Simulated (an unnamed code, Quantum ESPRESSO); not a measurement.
# Mode couplings of YTl in the Bh ordering in a second program

Aim: mode couplings and λ of YTl in the Bh ordering by double-delta sums in Quantum ESPRESSO. The first relaxation steps of the session are not shown, so no cell shown is the starting entry, unless a step says so.

Method: DFT LDA, scalar-relativistic, plane waves, PAW, in the first sound run; inputs show where later runs differ, in the unnamed code and Quantum ESPRESSO 7.5.

The structure was built from a prototype and need not be the compound's stable phase.

## (1) The cell after earlier relaxation steps

It takes space group P-6m2 (No. 187, hexagonal). The conventional cell has a = 3.596 Å, b = 3.596 Å, c = 4.806 Å, α = 90.00°, β = 90.00°, γ = 120.00°. Tl has 6 Y at 3.18 Å nearest. Nearest to Y lie 6 Tl at 3.18 Å. Farther neighbours are not listed.

## (2) Relaxing tightly for phonons

Phonons are second derivatives about the minimum, so the remaining forces must be small: the thresholds are tightened. Earlier relaxation steps are not shown.

The input, input.yaml:

```yaml
crystal:
  lattice:
    - [3.5961495127, 0.0, 0.0]
    - [-1.7980747564, 3.1143568338, 0.0]
    - [0.0, 0.0, 4.8062847016]
  atoms:
    - { symbol: Tl, position: [0.3333333333, 0.6666666667, 0.25] }
    - { symbol: "Y", position: [0.6666666667, 0.3333333333, 0.75] }
kpoints:
  mp_grid: { grid: [9, 9, 6] }
hamiltonian:
  xc: lda
scf:
  occupations: { method: methfessel_paxton, width: 0.2 }
output:
  forces: true
  stress: true
  eigenvalues: true
relax:
  adjacent_minimum: "off"
  f_tol: 0.001
  max_steps: 60
  cell: { stress_tol: 0.01 }
```

Launch:

```
> dft run input.yaml --threads 4 --pin off --max-ram 8192MiB --backend cpu --events-out ev --progress --plain --runs-dir out
```

Numbers of over 12 decimals in the logs are rounded to 6 here.

Log:

```text
[the first part of the log is left out]
  E_xc         = -401.489090
  E_vxc        = -342.916415  (∫ρ·V_xc dr)
  E_paw        = -12593.506098  (= ΣΔE_a)
  E_vpaw       = -333.288197  (= ΣTr[D̂ρ^β])
  E_aug_tail   = 0.000034  (compensation charges beyond the density's cutoff)
  E_ewald      = -1997.138860
  E_core_change = 0.188025  (= ΣΔE_core)
  E_smearing   = 0.000333  (= −TS)
  E_closure    = 0.000000  (closes the sum)
  Σ components = -14892.788536   (vs F -14892.788536, Δ=0.00e0)
--- Forces (eV/Å), atoms counted from 1 ---
  atom   1  Tl     0.00000000    -0.00000000     0.00000000
  atom   2  Y     -0.00000000    -0.00000000     0.00000000
  max |Σ_I F_I| component: 2.31e-17 eV/Å
--- Stress (GPa, compression-positive) ---
       -0.003041      -0.000000      -0.000000
       -0.000000      -0.003041       0.000000
       -0.000000       0.000000      -0.009158
  P = ⅓ Tr σ = -0.0051 GPa (-0.051 kbar)
--- Band table (eV; the first three rows and the last of 48) ---
  k-point 0: bands = ["-31.3557", "-11.4677", "-11.1874", "-11.1874", "-0.1683", "-0.0558", "-0.0558", "0.0766", "0.0766", "2.4013", "10.0299", "11.2031", "12.7631", "12.7631", "14.8503", "14.8503"]
  k-point 1: bands = ["-31.3555", "-11.4780", "-11.1874", "-11.1874", "-0.1570", "-0.0602", "-0.0602", "0.0788", "0.0788", "2.6023", "9.0284", "11.7547", "12.8457", "12.8457", "14.7691", "14.7691"]
  k-point 2: bands = ["-31.3550", "-11.4985", "-11.1875", "-11.1875", "-0.1346", "-0.0680", "-0.0680", "0.0819", "0.0819", "3.0949", "7.6761", "12.1971", "13.0481", "13.0481", "14.5642", "14.5642"]
  k-point 47: bands = ["-31.3060", "-11.4970", "-11.4963", "-11.4068", "-0.0970", "-0.0430", "0.0789", "0.0841", "0.1115", "5.8988", "9.5009", "10.4282", "11.3097", "11.8189", "14.1554", "15.8795"]
--- Relaxed structure (3 steps of the walk, 3 accepted, 1 SCFs on fresh bases) ---
  F+E_penalty+E_count = -14892.78853626 eV   max|allowed force component| = 2.776e-17 eV/Å   (the final SCF, on the basis selected at the relaxed cell)
  cell:  # Å, volume = 53.7822 Å³
    - [3.593018, 2.8842344072667067e-11, 0.0]
    - [-1.796509, 3.111645, 0.0]
    - [0.0, 0.0, 4.810492]
  atoms:
    - { symbol: Tl, position: [0.333333, 0.666667, 0.250000] }
    - { symbol: Y, position: [0.666667, 0.333333, 0.750000] }
```

Elapsed: 3.7 s, on 4 threads of Arm Neoverse V2, shared host; peak memory 0.38 GiB; 13 s of CPU time.

Little changed from the start: no atom moved by 0.005 Å and no cell edge by 0.1 %.

This step gave:

```yaml
pressure: -0.005080 GPa
volume_per_atom: 26.89 Å³
metallic_on_mesh: yes
gap_on_the_k_mesh: 0 eV
```

The largest force is now zero by symmetry and the largest stress component 0.0092 GPa.

## (3) Ground state with pw.x

ph.x needs a tightly converged ground state on the same k mesh; the cell is that of the step before.

This step: DFT LDA, scalar-relativistic, plane waves, GBRV ultrasoft pseudopotentials (Quantum ESPRESSO 7.5).

The input, pw.in:

```
 &control
    calculation='scf',
    prefix='x',
    outdir='./tmp',
    pseudo_dir='./pseudo',
    tprnfor=.true.,
    tstress=.true.,
 /
 &system
    ibrav=4,
    celldm(1)=6.78981996,
    celldm(3)=1.33884436,
    nat=2,
    ntyp=2,
    ecutwfc=45.0,
    ecutrho=360.0,
    occupations='smearing',
    smearing='mv',
    degauss=0.01469973,
    nbnd=22,
 /
 &electrons
    conv_thr=1.0d-11,
    mixing_beta=0.5,
 /
ATOMIC_SPECIES
 Tl    204.3800  Tl.upf
 Y      88.9058  Y.upf
ATOMIC_POSITIONS crystal
 Tl     0.333333333   0.666666667   0.250000000
 Y      0.666666667   0.333333333   0.750000000
K_POINTS automatic
 6 6 4 0 0 0
```

Launch:

```
> OMP_NUM_THREADS=1 mpirun -n 4 pw.x -nk 4 -in pw.in > pw.x.log
```

Log:

```text
Program PWSCF v.7.5

     This program is part of the open-source Quantum ESPRESSO suite
     for quantum simulation of materials; please cite
         "P. Giannozzi et al., J. Phys.:Condens. Matter 21 395502 (2009);
         "P. Giannozzi et al., J. Phys.:Condens. Matter 29 465901 (2017);
         "P. Giannozzi et al., J. Chem. Phys. 152 154105 (2020);
     in publications or presentations arising from this work. More details at

     G-vector sticks info
     --------------------
     sticks:   dense  smooth     PW     G-vecs:    dense   smooth      PW
     Sum        1147     583    169                41953    14793    2481

     Using Slab Decomposition

     bravais-lattice index     =            4
     lattice parameter (alat)  =       6.7898  a.u.
     unit-cell volume          =     362.9406 (a.u.)^3
     number of atoms/cell      =            2
     number of atomic types    =            2
     number of electrons       =        24.00
     number of Kohn-Sham states=           22
     kinetic-energy cutoff     =      45.0000  Ry
     charge density cutoff     =     360.0000  Ry
     scf convergence threshold =      1.0E-11
     mixing beta               =       0.5000
     number of iterations used =            8  plain     mixing
     Exchange-correlation=  SLA  PZ   NOGX NOGC
                           (   1   1   0   0   0   0   0)

     celldm(1)=   6.789820  celldm(2)=   0.000000  celldm(3)=   1.338844
     celldm(4)=   0.000000  celldm(5)=   0.000000  celldm(6)=   0.000000

     crystal axes: (cart. coord. in units of alat)
               a(1) = (   1.000000   0.000000   0.000000 )
               a(2) = (  -0.500000   0.866025   0.000000 )
               a(3) = (   0.000000   0.000000   1.338844 )

     reciprocal axes: (cart. coord. in units 2 pi/alat)
               b(1) = (  1.000000  0.577350 -0.000000 )
               b(2) = (  0.000000  1.154701  0.000000 )
               b(3) = (  0.000000 -0.000000  0.746913 )

     PseudoPot. # 1 for Tl read from file:
     ./pseudo/Tl.upf
     Pseudo is Ultrasoft + core correction, Zval = 13.0
     Using radial grid of  899 points,  6 beta functions with:
                l(1) =   0
                l(2) =   0
                l(3) =   1
                l(4) =   1
                l(5) =   2
                l(6) =   2
     Q(r) pseudized with  6 coefficients,  rinner =    1.100   1.100   1.100
                                                       1.100   1.100

     PseudoPot. # 2 for Y  read from file:
     ./pseudo/Y.upf
     Pseudo is Ultrasoft + core correction, Zval = 11.0
     Using radial grid of  885 points,  6 beta functions with:
                l(1) =   0
                l(2) =   0
                l(3) =   1
                l(4) =   1
                l(5) =   2
                l(6) =   2
     Q(r) pseudized with  8 coefficients,  rinner =    1.200   1.200   1.200
                                                       1.200   1.200

     atomic species   valence    mass     pseudopotential
     Tl               13.00   204.38000     Tl( 1.00)
     Y                11.00    88.90580     Y ( 1.00)

     12 Sym. Ops. (no inversion) found ( 6 have fractional translation)

   Cartesian axes

     site n.     atom                  positions (alat units)
         1        Tl     tau(   1) = (  -0.0000000   0.5773503   0.3347111  )
         2        Y      tau(   2) = (   0.5000000   0.2886751   1.0041333  )

     number of k points=    21  Marzari-Vanderbilt smearing, width (Ry)=  0.0147
                       cart. coord. in units 2pi/alat
        k(    1) = (   0.0000000   0.0000000   0.0000000), wk =   0.0138889
        k(    2) = (   0.0000000   0.0000000   0.1867282), wk =   0.0277778
        k(    3) = (   0.0000000   0.0000000  -0.3734564), wk =   0.0138889
        k(    4) = (   0.0000000   0.1924501   0.0000000), wk =   0.0833333
        k(    5) = (   0.0000000   0.1924501   0.1867282), wk =   0.1666667
        k(    6) = (   0.0000000   0.1924501  -0.3734564), wk =   0.0833333
        k(    7) = (   0.0000000   0.3849002   0.0000000), wk =   0.0833333
        k(    8) = (   0.0000000   0.3849002   0.1867282), wk =   0.1666667
        k(    9) = (   0.0000000   0.3849002  -0.3734564), wk =   0.0833333
        k(   10) = (   0.0000000  -0.5773503   0.0000000), wk =   0.0416667
        k(   11) = (   0.0000000  -0.5773503   0.1867282), wk =   0.0833333
        k(   12) = (   0.0000000  -0.5773503  -0.3734564), wk =   0.0416667
        k(   13) = (   0.1666667   0.2886751   0.0000000), wk =   0.0833333
        k(   14) = (   0.1666667   0.2886751   0.1867282), wk =   0.1666667
        k(   15) = (   0.1666667   0.2886751  -0.3734564), wk =   0.0833333
        k(   16) = (   0.1666667   0.4811252   0.0000000), wk =   0.1666667
        k(   17) = (   0.1666667   0.4811252   0.1867282), wk =   0.3333333
        k(   18) = (   0.1666667   0.4811252  -0.3734564), wk =   0.1666667
        k(   19) = (   0.3333333   0.5773503   0.0000000), wk =   0.0277778
        k(   20) = (   0.3333333   0.5773503   0.1867282), wk =   0.0555556
        k(   21) = (   0.3333333   0.5773503  -0.3734564), wk =   0.0277778

     Dense  grid:    41953 G-vectors     FFT dimensions: (  45,  45,  60)

     Smooth grid:    14793 G-vectors     FFT dimensions: (  30,  30,  40)

     Check: negative core charge=   -0.000002

     Initial potential from superposition of free atoms

     starting charge      23.9928, renormalised to      24.0000

     negative rho (up, down):  4.926E-02 0.000E+00
     Starting wfcs are   22 randomized atomic wfcs

     Self-consistent Calculation

     iteration #  1     ecut=    45.00 Ry     beta= 0.50
     Davidson diagonalization with overlap
     ethr =  1.00E-02,  avg # of iterations =  7.2

     Threshold (ethr) on eigenvalues was too large:
     Diagonalizing with lowered threshold

     Davidson diagonalization with overlap
     ethr =  1.57E-04,  avg # of iterations =  5.1

     negative rho (up, down):  4.977E-02 0.000E+00

     total energy              =    -237.72705738 Ry
     estimated scf accuracy    <       0.04124775 Ry

     iteration #  2     ecut=    45.00 Ry     beta= 0.50
     Davidson diagonalization with overlap
     ethr =  1.72E-04,  avg # of iterations =  2.0

     negative rho (up, down):  5.034E-02 0.000E+00

     total energy              =    -237.73307177 Ry
     estimated scf accuracy    <       0.00762884 Ry

     iteration #  3     ecut=    45.00 Ry     beta= 0.50
     Davidson diagonalization with overlap
     ethr =  3.18E-05,  avg # of iterations =  2.3

     negative rho (up, down):  5.087E-02 0.000E+00

     total energy              =    -237.73454012 Ry
     estimated scf accuracy    <       0.00119351 Ry

     iteration #  4     ecut=    45.00 Ry     beta= 0.50
     Davidson diagonalization with overlap
     ethr =  4.97E-06,  avg # of iterations =  3.0

     negative rho (up, down):  5.117E-02 0.000E+00

     total energy              =    -237.73474019 Ry
     estimated scf accuracy    <       0.00007625 Ry

     iteration #  5     ecut=    45.00 Ry     beta= 0.50
     Davidson diagonalization with overlap
     ethr =  3.18E-07,  avg # of iterations =  4.3

     negative rho (up, down):  5.120E-02 0.000E+00

     total energy              =    -237.73475517 Ry
     estimated scf accuracy    <       0.00000377 Ry

     iteration #  6     ecut=    45.00 Ry     beta= 0.50
     Davidson diagonalization with overlap
     ethr =  1.57E-08,  avg # of iterations =  4.6

     negative rho (up, down):  5.118E-02 0.000E+00

     total energy              =    -237.73475702 Ry
     estimated scf accuracy    <       0.00000013 Ry

     iteration #  7     ecut=    45.00 Ry     beta= 0.50
     Davidson diagonalization with overlap
     ethr =  5.55E-10,  avg # of iterations =  4.1

     negative rho (up, down):  5.117E-02 0.000E+00

     total energy              =    -237.73475711 Ry
     estimated scf accuracy    <          8.8E-09 Ry

     iteration #  8     ecut=    45.00 Ry     beta= 0.50
     Davidson diagonalization with overlap
     ethr =  3.66E-11,  avg # of iterations =  3.2

     negative rho (up, down):  5.117E-02 0.000E+00

     total energy              =    -237.73475712 Ry
     estimated scf accuracy    <          5.2E-10 Ry

     iteration #  9     ecut=    45.00 Ry     beta= 0.50
     Davidson diagonalization with overlap
     ethr =  2.16E-12,  avg # of iterations =  3.8

     negative rho (up, down):  5.117E-02 0.000E+00

     total energy              =    -237.73475712 Ry
     estimated scf accuracy    <          3.7E-11 Ry

     iteration # 10     ecut=    45.00 Ry     beta= 0.50
     Davidson diagonalization with overlap
     ethr =  1.55E-13,  avg # of iterations =  3.3

     negative rho (up, down):  5.117E-02 0.000E+00

     End of self-consistent calculation

          k = 0.0000 0.0000 0.0000 (  1825 PWs)   bands (ev):

   -31.0669 -11.1821 -10.8923 -10.8923   0.1474   0.2401   0.2401   0.3879
     0.3879   2.6853  10.3331  11.4973  13.0682  13.0682  15.1504  15.1504
    17.4081  20.0645  20.0645  20.1494  24.0958  24.0959

          k = 0.0000 0.0000 0.1867 (  1861 PWs)   bands (ev):

   -31.0665 -11.2026 -10.8923 -10.8923   0.1695   0.2316   0.2316   0.3916
     0.3916   3.1135   8.6173  12.3104  13.2453  13.2453  14.9752  14.9752
    18.8735  19.8382  19.8382  20.4905  22.1075  23.8240

          k = 0.0000 0.0000-0.3735 (  1844 PWs)   bands (ev):

   -31.0660 -11.2229 -10.8923 -10.8923   0.1914   0.2247   0.2247   0.3941
     0.3941   3.7039   7.3348  12.6277  13.4892  13.4892  14.7261  14.7261
    19.5934  19.5934  20.0845  20.3760  23.0869  23.3012

          k = 0.0000 0.1925 0.0000 (  1853 PWs)   bands (ev):

   -31.0560 -11.1667 -11.0086 -10.9182   0.1696   0.2544   0.3254   0.3457
     0.3706   3.1665  10.8488  11.2006  12.2577  13.5732  15.0400  15.7889
    16.1516  18.7183  18.7734  21.4344  22.7950  23.7582

          k = 0.0000 0.1925 0.1867 (  1854 PWs)   bands (ev):

   -31.0556 -11.1836 -11.0071 -10.9186   0.1762   0.2659   0.3172   0.3356
     0.3808   3.5342   9.0740  12.3029  12.4838  13.7004  14.6967  14.8207
    16.9955  19.3298  19.8289  21.1976  21.9762  23.8664

          k = 0.0000 0.1925-0.3735 (  1852 PWs)   bands (ev):

   -31.0553 -11.2003 -11.0057 -10.9190   0.1799   0.2819   0.3128   0.3252
     0.3871   4.0052   7.9813  12.6270  13.1591  13.6904  14.0409  14.1759
    17.5461  19.8803  20.8442  21.3005  22.6807  22.8036

          k = 0.0000 0.3849 0.0000 (  1862 PWs)   bands (ev):

   -31.0340 -11.2327 -11.1356 -10.9694   0.0864   0.2604   0.3364   0.3877
     0.5028   4.5495  10.3124  10.7974  11.6579  14.7486  14.8259  14.8378
    16.7942  17.2195  18.0735  21.5168  21.6225  23.7278

          k = 0.0000 0.3849 0.1867 (  1851 PWs)   bands (ev):

   -31.0338 -11.2292 -11.1450 -10.9705   0.0970   0.2280   0.3540   0.4046
     0.5004   4.7438   9.6987  11.0909  11.8499  13.7563  14.7251  15.4158
    15.6505  18.4053  19.8354  20.4912  21.8766  23.6517

          k = 0.0000 0.3849-0.3735 (  1848 PWs)   bands (ev):

[...]
16.2056  19.7704  19.9507  20.1815  22.7481  22.8259

          k = 0.0000-0.5774 0.0000 (  1864 PWs)   bands (ev):

[...]
16.6937  17.0831  17.2587  19.7594  22.4931  22.8940

          k = 0.0000-0.5774 0.1867 (  1862 PWs)   bands (ev):

[...]
16.6798  17.6820  18.3434  20.5333  21.1946  22.8740

          k = 0.0000-0.5774-0.3735 (  1844 PWs)   bands (ev):

[...]
16.7018  18.5129  19.7521  19.8430  21.2307  21.9170

          k = 0.1667 0.2887 0.0000 (  1843 PWs)   bands (ev):

[...]
16.5732  16.9813  18.9246  21.6829  23.2360  24.4605

          k = 0.1667 0.2887 0.1867 (  1838 PWs)   bands (ev):

[...]
16.0849  17.4377  20.6965  21.6992  22.3546  23.1875

          k = 0.1667 0.2887-0.3735 (  1858 PWs)   bands (ev):

[...]
16.8228  18.6523  20.5580  21.7204  21.9326  23.8118

          k = 0.1667 0.4811 0.0000 (  1855 PWs)   bands (ev):

[...]
17.2586  18.2172  18.3060  21.6072  21.6169  23.0928

          k = 0.1667 0.4811 0.1867 (  1848 PWs)   bands (ev):

[...]
16.3783  17.4547  18.9585  20.4956  22.2108  23.4722

          k = 0.1667 0.4811-0.3735 (  1842 PWs)   bands (ev):

   -31.0227 -11.2767 -11.1324 -11.0561   0.1802   0.1820   0.3315   0.4200
     0.5296   5.7022  10.1118  10.2311  11.9335  12.3327  14.2386  16.1725
    16.7644  17.9081  18.3307  20.3187  22.3471  22.8437

          k = 0.3333 0.5774 0.0000 (  1863 PWs)   bands (ev):

   -31.0175 -11.2127 -11.1970 -11.1119   0.1921   0.3101   0.3306   0.3758
     0.4180   6.4413   9.9223  10.3416  11.1030  13.0556  14.0387  14.2452
    16.2243  20.3882  20.7223  20.7246  20.9170  21.6907

          k = 0.3333 0.5774 0.1867 (  1851 PWs)   bands (ev):

   -31.0173 -11.2072 -11.1989 -11.1165   0.2297   0.2521   0.3620   0.3779
     0.4242   6.3073  10.0636  10.5569  10.8965  12.3800  14.9057  15.7148
    15.8587  17.6539  18.9933  19.9853  22.6421  23.5358

          k = 0.3333 0.5774-0.3735 (  1848 PWs)   bands (ev):

   -31.0172 -11.2016 -11.2009 -11.1212   0.2138   0.2679   0.3742   0.3799
     0.4304   6.1804   9.7878  10.7385  11.5880  12.1195  14.4490  16.1748
    17.0590  17.0837  17.6752  19.1057  23.7943  25.5282

     the Fermi energy is    11.6609 ev

!    total energy              =    -237.73475712 Ry
     estimated scf accuracy    <          1.5E-12 Ry
     smearing contrib. (-TS)   =      -0.00099294 Ry
     internal energy E=F+TS    =    -237.73376418 Ry

     The total energy is F=E-TS. E is the sum of the following terms:
     one-electron contribution =     -34.09316840 Ry
     hartree contribution      =      32.43412117 Ry
     xc contribution           =     -89.28771802 Ry
     ewald contribution        =    -146.78699892 Ry

     convergence has been achieved in  10 iterations

     negative rho (up, down):  5.117E-02 0.000E+00

     Forces acting on atoms (cartesian axes, Ry/au):

     atom    1 type  1   force =    -0.00000000   -0.00000000    0.00000000
     atom    2 type  2   force =     0.00000000    0.00000000    0.00000000

     Total force =     0.000000     Total SCF correction =     0.000000

     Computing stress (Cartesian axis) and pressure

     negative rho (up, down):  5.117E-02 0.000E+00
          total   stress  (Ry/bohr**3)                   (kbar)     P=       -1.05
  -0.00002109   0.00000000  -0.00000000           -3.10        0.00       -0.00
   0.00000000  -0.00002109  -0.00000000            0.00       -3.10       -0.00
  -0.00000000   0.00000000   0.00002082           -0.00        0.00        3.06

     Writing all to output data dir ./tmp/x.save/ :
     XML data file, charge density, pseudopotentials, collected wavefunctions

   JOB DONE.
```

Hardware: 4 MPI ranks.

Numbers from this step:

* pressure: -0.1047 GPa

With these potentials, mesh and smearing the cell is at -0.10 GPa.

(Continued in part 2 of 4.)

[Logs are printed without paths, hosts, clocks, repeated set-up lines and the standing remarks that a program may print on its own settings, such as how far it seeks lower states.]

[Hosts, paths, dates, database ids (printed as entryN), source tags and the programs' standing remarks are cut or masked in the printed files.]
